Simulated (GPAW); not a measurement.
# furan-2,5-dithiol between two Ir chains: relaxation, then transmission at several levels

How well does furan-2,5-dithiol between two Ir chains conduct once its atoms have relaxed, and how much do cheaper levels lose?

Program: GPAW 26.7.0. Level of theory: GPAW LCAO, PAW setups; relaxation of the junction within the symmetry of its start, lead ends held, in the first sound run; inputs show where later runs differ. Results are calculated unless marked as measured.

Most raw output is cut from this account.

## Step 1: The structure

The cell holds 25 atoms: 16 Ir, 2 S, 4 C, 1 O and 2 H. Its edges and angles: a = 14.120 Å, b = 9.000 Å, c = 42.643 Å, α = 90.0°, β = 90.0°, γ = 90.0°. Regions: left lead, 8 atoms (8 Ir); channel, 9 atoms (2 S, 4 C, 1 O and 2 H); right lead, 8 atoms (8 Ir). Vacuum lies along a and b. The structure is stacked along c, and the current runs across the ab planes.

## Step 2: Relaxation

Transmission follows bond lengths closely, so the atoms between the held lead ends are relaxed first, within whatever symmetry the start has.

File run.py:

```python
import json
from ase import Atoms
from ase.constraints import FixAtoms
from ase.optimize import BFGS
from gpaw import GPAW, FermiDirac

device = Atoms(
    ['Ir', 'Ir', 'Ir', 'Ir', 'Ir', 'Ir', 'Ir', 'Ir', 'S', 'C', 'O', 'H', 'C', 'C', 'C', 'S', 'H', 'Ir', 'Ir', 'Ir', 'Ir', 'Ir', 'Ir', 'Ir', 'Ir'],
    positions=[
        [7.05992, 4.50000, 1.15000],
        [7.05992, 4.50000, 3.45000],
        [7.05992, 4.50000, 5.75000],
        [7.05992, 4.50000, 8.05000],
        [7.05992, 4.50000, 10.35000],
        [7.05992, 4.50000, 12.65000],
        [7.05992, 4.50000, 14.95000],
        [7.05992, 4.50000, 17.25000],
        [4.98594, 4.49998, 18.45772],
        [5.25445, 4.49998, 20.17433],
        [6.50927, 4.49999, 20.70538],
        [3.25000, 4.49999, 21.06978],
        [4.32431, 4.49999, 21.19141],
        [6.39044, 4.49999, 22.06424],
        [5.05374, 4.50000, 22.40619],
        [7.78477, 4.49999, 23.10536],
        [4.64912, 4.50001, 23.40842],
        [7.05992, 4.50000, 25.39328],
        [7.05992, 4.50000, 27.69328],
        [7.05992, 4.50000, 29.99328],
        [7.05992, 4.50000, 32.29328],
        [7.05992, 4.50000, 34.59328],
        [7.05992, 4.50000, 36.89328],
        [7.05992, 4.50000, 39.19328],
        [7.05992, 4.50000, 41.49328]],
    cell=[[14.11984, 0.0, 0.0], [0.0, 9.0, 0.0], [0.0, 0.0, 42.64328]],
    pbc=True)

device.set_constraint(FixAtoms([0, 1, 2, 3, 4, 5, 6, 18, 19, 20, 21, 22, 23, 24]))
device.calc = GPAW(mode='lcao', basis='dzp', xc='PBE', h=0.18,
                   kpts={'size': (1, 1, 2), 'gamma': True},
                   symmetry={'tolerance': 1e-3, 'extra_ids': [1, 1, 1, 1, 1, 1, 1, 0, 0, 0, 0, 0, 0, 0, 0, 0, 0, 0, 1, 1, 1, 1, 1, 1, 1]},
                   occupations=FermiDirac(0.1), maxiter=250,
                   mixer=dict(beta=0.1, nmaxold=8, weight=100.0),
                   convergence=dict(density=0.0001), txt='relax.txt')
path = []
opt = BFGS(device, maxstep=0.15)
opt.attach(lambda: path.append((device.get_potential_energy(), device.positions.tolist(), device.get_forces().tolist())))
relaxed = bool(opt.run(fmax=0.05, steps=50))
json.dump(dict(relaxed=relaxed, path=path, positions=device.positions.tolist(), moments=device.get_magnetic_moments().tolist(),
               forces=device.get_forces(apply_constraint=False).tolist()), open('result.json', 'w'))
```

Run with:

```console
$ OMP_NUM_THREADS=1 OPENBLAS_NUM_THREADS=1 python run.py
```

The job ended after 2.2 h (1 thread of Arm Neoverse V1, shared host; peak memory 2.7 GiB).

This run has no spin polarisation, although Ir can carry a moment.

Relaxation path (22 of 43):

```csv
step,energy less that of the first step (eV),largest force (eV/Å)
1,0.0000,1.8274
3,-0.2817,0.8328
5,-0.3301,0.2781
7,-0.3565,0.4978
9,-0.4639,0.9029
11,-0.6352,1.1824
13,-0.8827,1.8245
15,-1.1792,0.7520
17,-1.2455,0.5875
19,-1.2953,0.4975
21,-1.3212,0.2792
23,-1.3258,0.1634
25,-1.3289,0.1376
27,-1.3390,0.2176
29,-1.3500,0.2174
31,-1.3622,0.1874
33,-1.3690,0.1834
35,-1.3755,0.1739
37,-1.3839,0.1262
39,-1.3894,0.0987
41,-1.3886,0.0563
43,-1.3903,0.0458
```

The atoms that moved most (Å):

```
atom      dx     dy      dz  length
Ir18  -1.175  0.000   0.292   1.211
  S9   1.127  0.000  -0.035   1.128
 H12   0.470  0.000  -0.899   1.015
 S16  -0.659  0.000   0.750   0.998
 Ir8   0.821  0.000  -0.107   0.828
 H17  -0.603  0.000  -0.514   0.792
 C10   0.708  0.000  -0.026   0.708
 O11   0.414  0.000   0.448   0.610
```

The relaxation lowered the energy of the cell by 1.39 eV (energies extrapolated to zero smearing; the optimiser's log prints free energies). The largest force left on a free atom is 0.046 eV/Å.

## Step 3: Double-zeta polarised basis

The script solves lead and junction separately, takes H and S in the orbital basis, and joins semi-infinite leads through their self-energies; the dzp basis is the working standard.

This step: GPAW LCAO, PAW setups; Landauer transmission from Green's functions with principal layers (ASE), zero bias (GPAW 26.7.0).

File run.py:

```python
import json
import numpy as np
from ase import Atoms
from ase.transport.calculators import TransportCalculator
from gpaw import GPAW, FermiDirac
from gpaw.lcao.tools import get_lcao_hamiltonian
from scipy.linalg import eigh

# The junction with lead layers at both ends, along the third cell vector
device = Atoms(
    ['Ir', 'Ir', 'Ir', 'Ir', 'Ir', 'Ir', 'Ir', 'Ir', 'S', 'C', 'O', 'H', 'C', 'C', 'C', 'S', 'H', 'Ir', 'Ir', 'Ir', 'Ir', 'Ir', 'Ir', 'Ir', 'Ir'],
    positions=[
        [7.05992, 4.50000, 1.15000],
        [7.05992, 4.50000, 3.45000],
        [7.05992, 4.50000, 5.75000],
        [7.05992, 4.50000, 8.05000],
        [7.05992, 4.50000, 10.35000],
        [7.05992, 4.50000, 12.65000],
        [7.05992, 4.50000, 14.95000],
        [7.88118, 4.50000, 17.14342],
        [6.11318, 4.49998, 18.42223],
        [5.96235, 4.49998, 20.14820],
        [6.92360, 4.49999, 21.15353],
        [3.71973, 4.49999, 20.17040],
        [4.66591, 4.49999, 20.73432],
        [6.22565, 4.49999, 22.37839],
        [4.83266, 4.50000, 22.12116],
        [7.12591, 4.49999, 23.85487],
        [4.04657, 4.50001, 22.89464],
        [5.88479, 4.50000, 25.68533],
        [7.05992, 4.50000, 27.69328],
        [7.05992, 4.50000, 29.99328],
        [7.05992, 4.50000, 32.29328],
        [7.05992, 4.50000, 34.59328],
        [7.05992, 4.50000, 36.89328],
        [7.05992, 4.50000, 39.19328],
        [7.05992, 4.50000, 41.49328]],
    cell=[[14.11984, 0.0, 0.0], [0.0, 9.0, 0.0], [0.0, 0.0, 42.64328]],
    pbc=True)

# One principal layer of the lead: the first 5 atoms of the device
lead = Atoms(
    ['Ir', 'Ir', 'Ir', 'Ir', 'Ir'],
    positions=[
        [7.05992, 4.50000, 1.15000],
        [7.05992, 4.50000, 3.45000],
        [7.05992, 4.50000, 5.75000],
        [7.05992, 4.50000, 8.05000],
        [7.05992, 4.50000, 10.35000]],
    cell=[[14.11984, 0.0, 0.0], [0.0, 9.0, 0.0], [0.0, 0.0, 11.5]],
    pbc=True)

settings = dict(mode='lcao', basis='dzp', xc='PBE', h=0.18,
                occupations=FermiDirac(0.1), maxiter=250,
                mixer=dict(beta=0.1, nmaxold=8, weight=100.0),
                convergence=dict(density=0.0001))
energies = np.arange(-2, 2 + 1e-9, 0.025)
eta = 0.0001
n1, n2 = 1, 1
# k and -k transmit alike, so half of the mesh across the current serves
mesh = [(i, j) for i in range(n1) for j in range(n2) if (i, j) <= (-i % n1, -j % n2)]
weights = np.array([1 if (i, j) == (-i % n1, -j % n2) else 2 for i, j in mesh]) / (n1 * n2)

# [... helper functions left out ...]
fermi_lead = ground_state(lead, (1, 1, 10), 'lead.txt')
fermi_device = ground_state(device, (1, 1, 2), 'device.txt')
# [... loop over the mesh left out, but for ...]
        # Shift the lead onto the potential of the device's first layer
        shift = ((H[:, 0, 0] - H0[:, 0, 0]) / S0[0, 0]).real.mean()
# [...]
kT = 8.617333e-5 * 300
bias = [0.1, 0.2, 0.5, 1.0, 1.5, 2.0]
# [... integrals and printing left out ...]
```

Wall time 8.8 min (1 thread); peak memory 3 GiB.

This step gave:

```
conductance                                    : 0.6246 G₀
largest coupling past the next principal layer : 1.48e-6 eV
largest misfit of the first principal layer    : 0.1119 eV
shift that aligns the lead                     : -0.008464 eV
basis functions of the junction                : 533
basis functions of a principal layer           : 135
transmission at the Fermi level (one spin)     : 0.6503
```

One spin. Table of transmission, zone mean by energy, zero at the Fermi level:

```csv
energy (eV),"transmission, zone mean"
-2.000,0.0679
-1.800,0.301
-1.675,0.824
-1.600,0.519
-1.400,0.163
-1.200,0.198
-1.000,0.216
-0.800,0.358
-0.600,0.819
-0.500,1.00
-0.400,0.892
-0.200,0.745
0.000,0.650
0.075,0.794
0.200,0.108
0.400,0.993
0.600,0.0433
0.800,0.0125
1.000,0.00709
1.200,0.00553
1.400,0.00570
1.600,0.00628
1.800,0.00595
2.000,0.00446
```

Not self-consistent under bias; the bias window is split evenly. Current through one cell, from the zero-bias transmission against bias:

```
bias (V)  current through one cell, from the zero-bias transmission (μA)
   0.100                                                            4.77
   0.200                                                            9.07
   0.500                                                            19.4
   1.000                                                            44.3
   1.500                                                            59.6
   2.000                                                            65.8
```

The transmission of the three most open eigenchannels by energy, zero at the Fermi level:

```csv
energy (eV),channel 1,channel 2,channel 3
-2.000,0.0570,0.0107,2.3e-4
-1.800,0.288,0.0123,3.3e-4
-1.600,0.507,0.0119,3.1e-4
-1.400,0.156,0.00693,1.9e-4
-1.200,0.170,0.0274,6.4e-4
-1.000,0.148,0.0666,9.7e-4
-0.800,0.280,0.0768,0.00102
-0.600,0.772,0.0461,9.4e-4
-0.400,0.865,0.0267,8.9e-4
-0.200,0.727,0.0167,8.7e-4
0.000,0.640,0.00975,7.8e-4
0.200,0.102,0.00538,4.2e-4
0.400,0.989,0.00385,2.6e-4
0.600,0.0404,0.00274,1.3e-4
0.800,0.0104,0.00201,3.8e-5
1.000,0.00549,0.00160,0
1.200,0.00400,0.00144,9.6e-5
1.400,0.00341,0.00198,3.1e-4
1.600,0.00303,0.00268,5.7e-4
1.800,0.00292,0.00212,9.2e-4
2.000,0.00446,6.8e-11,6.8e-11
```

Couplings past the next layer reach 1.5e-6 eV, small enough to drop; the matrix elements of the cell's first layer differ from the bulk lead's by up to 0.11 eV. That layer keeps its own values in the calculation, and only beyond it is the lead taken as perfect. The Fermi levels of lead and junction count from different zeros of potential, one for each periodic cell; with both set to zero, the small remaining shift is what aligns them. Without spin-orbit coupling, which is large for these atoms, channel counts and T are those of the scalar-relativistic bands. By hand: G = 0.6246 × 77.48 μS = 48.4 μS, a resistance of 20.7 kΩ; at 0.1 V a linear junction would pass 4.84 μA, and the integral over the bias window gives 4.77 μA.

## Step 4: Single-zeta polarised basis

The second zeta is dropped, the polarisation orbitals stay.

run.py, as its differences from that of step 3:

```diff
@@ -52,3 +52,3 @@
 
-settings = dict(mode='lcao', basis='dzp', xc='PBE', h=0.18,
+settings = dict(mode='lcao', basis='szp(dzp)', xc='PBE', h=0.18,
                 occupations=FermiDirac(0.1), maxiter=250,
```

Run time: 5.2 min. Hardware: 1 thread; peak memory 2.9 GiB.

This step gave:

- conductance: 0.6657 G₀
- largest misfit of the first principal layer: 0.1284 eV
- shift that aligns the lead: -0.01395 eV
- basis functions of the junction: 311
- basis functions of a principal layer: 75
- transmission at the Fermi level (one spin): 0.7107
- open channels of the lead at the Fermi level (one spin): 6

One spin. The transmission, zone mean by energy, zero at the Fermi level:

```
energy (eV)  transmission, zone mean
     -2.000                    0.156
     -1.900                    0.424
     -1.825                    0.801
     -1.800                    0.799
     -1.700                    0.355
     -1.600                    0.171
     -1.500                    0.113
     -1.400                   0.0923
     -1.300                    0.115
     -1.200                    0.132
     -1.100                    0.152
     -1.000                    0.175
     -0.900                    0.242
     -0.800                    0.299
     -0.700                    0.427
     -0.600                    0.752
     -0.500                    0.998
     -0.475                     1.01
     -0.400                    0.916
     -0.300                    0.748
     -0.200                    0.741
     -0.100                    0.671
      0.000                    0.711
      0.100                    0.279
      0.200                    0.213
      0.300                    0.978
      0.400                    0.138
      0.500                   0.0349
      0.600                   0.0162
      0.700                  0.00993
      0.800                  0.00705
      0.900                  0.00566
      1.000                  0.00493
      1.100                  0.00482
      1.200                  0.00518
      1.300                  0.00581
      1.400                  0.00657
      1.500                  0.00737
      1.600                  0.00815
      1.700                  0.00879
      1.800                  0.00889
      1.900                  0.00653
      2.000                  0.00908
```

Crossings of the lead's bands, unfolded to its shortest repeat. Open channels, zone mean against energy, zero at the Fermi level:

```csv
energy (eV),"open channels, zone mean"
-2.000,4
-1.800,4
-1.600,4
-1.400,4
-1.200,6
-1.000,6
-0.800,6
-0.600,6
-0.400,6
-0.200,6
0.000,6
0.200,4
0.400,4
0.600,4
0.800,3
1.000,3
1.200,3
1.400,3
1.600,3
1.800,3
2.000,1
```

Not self-consistent under bias; the bias window is split evenly. Current through one cell, from the zero-bias transmission against bias:

```
bias (V)  current through one cell, from the zero-bias transmission (μA)
   0.100                                                            5.05
   0.200                                                            9.55
   0.500                                                            21.5
   1.000                                                            44.7
   1.500                                                            57.9
   2.000                                                            63.1
```

Transmission of the three most open eigenchannels against energy, zero at the Fermi level:

| energy (eV) | channel 1 | channel 2 | channel 3 |
| --- | --- | --- | --- |
| -2.000 | 0.145 | 0.0105 | 1.7e-4 |
| -1.900 | 0.412 | 0.0122 | 2.2e-4 |
| -1.800 | 0.785 | 0.0136 | 2.4e-4 |
| -1.700 | 0.341 | 0.0143 | 2.5e-4 |
| -1.600 | 0.157 | 0.0141 | 2.4e-4 |
| -1.500 | 0.0996 | 0.0127 | 2.3e-4 |
| -1.400 | 0.0823 | 0.00977 | 1.8e-4 |
| -1.300 | 0.106 | 0.00878 | 1.5e-4 |
| -1.200 | 0.107 | 0.0245 | 4.8e-4 |
| -1.100 | 0.104 | 0.0471 | 6.5e-4 |
| -1.000 | 0.107 | 0.0667 | 7.8e-4 |
| -0.900 | 0.151 | 0.0903 | 9.0e-4 |
| -0.800 | 0.217 | 0.0807 | 9.0e-4 |
| -0.700 | 0.364 | 0.0625 | 9.2e-4 |
| -0.600 | 0.707 | 0.0446 | 8.9e-4 |
| -0.500 | 0.966 | 0.0314 | 8.7e-4 |
| -0.400 | 0.891 | 0.0237 | 8.7e-4 |
| -0.300 | 0.729 | 0.0183 | 8.4e-4 |
| -0.200 | 0.726 | 0.0146 | 8.4e-4 |
| -0.100 | 0.659 | 0.0114 | 8.3e-4 |
| 0.000 | 0.701 | 0.00865 | 7.6e-4 |
| 0.100 | 0.273 | 0.00499 | 6.1e-4 |
| 0.200 | 0.208 | 0.00424 | 4.9e-4 |
| 0.300 | 0.974 | 0.00347 | 4.0e-4 |
| 0.400 | 0.135 | 0.00282 | 3.2e-4 |
| 0.500 | 0.0324 | 0.00231 | 2.3e-4 |
| 0.600 | 0.0141 | 0.00192 | 1.6e-4 |
| 0.700 | 0.00822 | 0.00162 | 8.9e-5 |
| 0.800 | 0.00569 | 0.00133 | 2.6e-5 |
| 0.900 | 0.00443 | 0.00122 | 7.5e-6 |
| 1.000 | 0.00375 | 0.00117 | 4.7e-6 |
| 1.100 | 0.00338 | 0.00139 | 5.8e-5 |
| 1.200 | 0.00319 | 0.00185 | 1.4e-4 |
| 1.300 | 0.00312 | 0.00246 | 2.3e-4 |
| 1.400 | 0.00313 | 0.00311 | 3.3e-4 |
| 1.500 | 0.00371 | 0.00322 | 4.4e-4 |
| 1.600 | 0.00421 | 0.00336 | 5.8e-4 |
| 1.700 | 0.00454 | 0.00348 | 7.7e-4 |
| 1.800 | 0.00457 | 0.00331 | 1.0e-3 |
| 1.900 | 0.00350 | 0.00184 | 0.00120 |
| 2.000 | 0.00908 | 7.6e-10 | 1.1e-10 |

The conductance, 0.666 G₀, lies 6.6 % above that of the dzp run.

## Step 5: GPAW, sz: basis = "sz(dzp)"

The minimal basis is the cheapest rung: no second zeta and no polarisation.

run.py, as its differences from that of step 4:

```diff
@@ -52,3 +52,3 @@
 
-settings = dict(mode='lcao', basis='szp(dzp)', xc='PBE', h=0.18,
+settings = dict(mode='lcao', basis='sz(dzp)', xc='PBE', h=0.18,
                 occupations=FermiDirac(0.1), maxiter=250,
```

Elapsed: 4.6 min, on 1 thread; peak memory 2.8 GiB.

Numbers from this step:

```
conductance                                    : 0.8023 G₀
largest coupling past the next principal layer : 1.47e-6 eV
largest misfit of the first principal layer    : 0.07207 eV
shift that aligns the lead                     : -0.01380 eV
basis functions of the junction                : 222
basis functions of a principal layer           : 60
transmission at the Fermi level (one spin)     : 0.8467
```

The conductance, 0.802 G₀, lies 28 % above that of the dzp run.

## Step 6: RPBE in the dzp basis: xc = "RPBE"

Back in the dzp basis, the functional changes from PBE to RPBE, to set the spread between functionals beside that between bases.

run.py, as its differences from that of step 5:

```diff
@@ -52,3 +52,3 @@
 
-settings = dict(mode='lcao', basis='sz(dzp)', xc='PBE', h=0.18,
+settings = dict(mode='lcao', basis='dzp', xc='RPBE', h=0.18,
                 occupations=FermiDirac(0.1), maxiter=250,
```

Run time: 7.6 min. Hardware: 1 thread; peak memory 3 GiB.

This step gave:

```yaml
conductance: 0.6098 G₀
largest_misfit_of_the_first_principal_layer: 0.1087 eV
shift_that_aligns_the_lead: -0.007205 eV
basis_functions_of_the_junction: 533
basis_functions_of_a_principal_layer: 135
transmission_at_the_fermi_level_one_spin: 0.6471
```

The conductance, 0.610 G₀, lies 2.4 % below that of the dzp run.

## Step 7: The structure as built: geometry = "as built"

The dzp basis with PBE on the structure as first built shows what the relaxation was worth.

run.py, as its differences from that of step 6:

```diff
@@ -19,13 +19,13 @@
         [7.05992, 4.50000, 14.95000],
-        [7.88118, 4.50000, 17.14342],
-        [6.11318, 4.49998, 18.42223],
-        [5.96235, 4.49998, 20.14820],
-        [6.92360, 4.49999, 21.15353],
-        [3.71973, 4.49999, 20.17040],
-        [4.66591, 4.49999, 20.73432],
-        [6.22565, 4.49999, 22.37839],
-        [4.83266, 4.50000, 22.12116],
-        [7.12591, 4.49999, 23.85487],
-        [4.04657, 4.50001, 22.89464],
-        [5.88479, 4.50000, 25.68533],
+        [7.05992, 4.50000, 17.25000],
+        [4.98594, 4.49998, 18.45772],
+        [5.25445, 4.49998, 20.17433],
+        [6.50927, 4.49999, 20.70538],
+        [3.25000, 4.49999, 21.06978],
+        [4.32431, 4.49999, 21.19141],
+        [6.39044, 4.49999, 22.06424],
+        [5.05374, 4.50000, 22.40619],
+        [7.78477, 4.49999, 23.10536],
+        [4.64912, 4.50001, 23.40842],
+        [7.05992, 4.50000, 25.39328],
         [7.05992, 4.50000, 27.69328],
@@ -52,3 +52,3 @@
 
-settings = dict(mode='lcao', basis='dzp', xc='RPBE', h=0.18,
+settings = dict(mode='lcao', basis='dzp', xc='PBE', h=0.18,
                 occupations=FermiDirac(0.1), maxiter=250,
```

Run time: 8.2 min. Hardware: 1 thread; peak memory 3 GiB.

This step gave:

| Item | Value |
| --- | --- |
| conductance | 0.8183 G₀ |
| largest coupling past the next principal layer | 1.48e-6 eV |
| largest misfit of the first principal layer | 0.1867 eV |
| shift that aligns the lead | -0.004112 eV |
| transmission at the Fermi level (one spin) | 0.8480 |

One spin. The transmission, zone mean by energy, zero at the Fermi level:

```
energy (eV)  transmission, zone mean
     -2.000                    0.194
     -1.800                    0.131
     -1.600                    0.117
     -1.400                    0.142
     -1.200                    0.932
     -1.025                    0.997
     -1.000                    0.988
     -0.800                    0.863
     -0.600                    0.813
     -0.400                    0.842
     -0.200                    0.920
     -0.175                    0.928
      0.000                    0.848
      0.150                    0.760
      0.200                    0.604
      0.400                    0.144
      0.600                   0.0603
      0.800                   0.0343
      1.000                   0.0236
      1.200                   0.0186
      1.400                   0.0156
      1.600                   0.0134
      1.800                   0.0110
      2.000                  0.00285
```

The conductance, 0.818 G₀, lies 31 % above that of the dzp run.

## Step 8: Cost and result by level

Times are for 1 thread of Arm Neoverse V1, shared host. The runs compared:

```
no.       run  conductance (G₀)     time  memory (GiB)
  1       dzp            0.6246  8.8 min           3.0
  2       szp            0.6657  5.2 min           2.9
  3        sz            0.8023  4.6 min           2.8
  4  dzp RPBE            0.6098  7.6 min           3.0
  5   asbuilt            0.8183  8.2 min           3.0
```

(Continued in part 2 of 2.)

[Logs are printed without paths, hosts, clocks, repeated set-up lines and the standing remarks that a program may print on its own settings, such as how far it seeks lower states.]

[Hosts, paths, dates, database ids (printed as entryN), source tags and the programs' standing remarks are cut or masked in the printed files.]
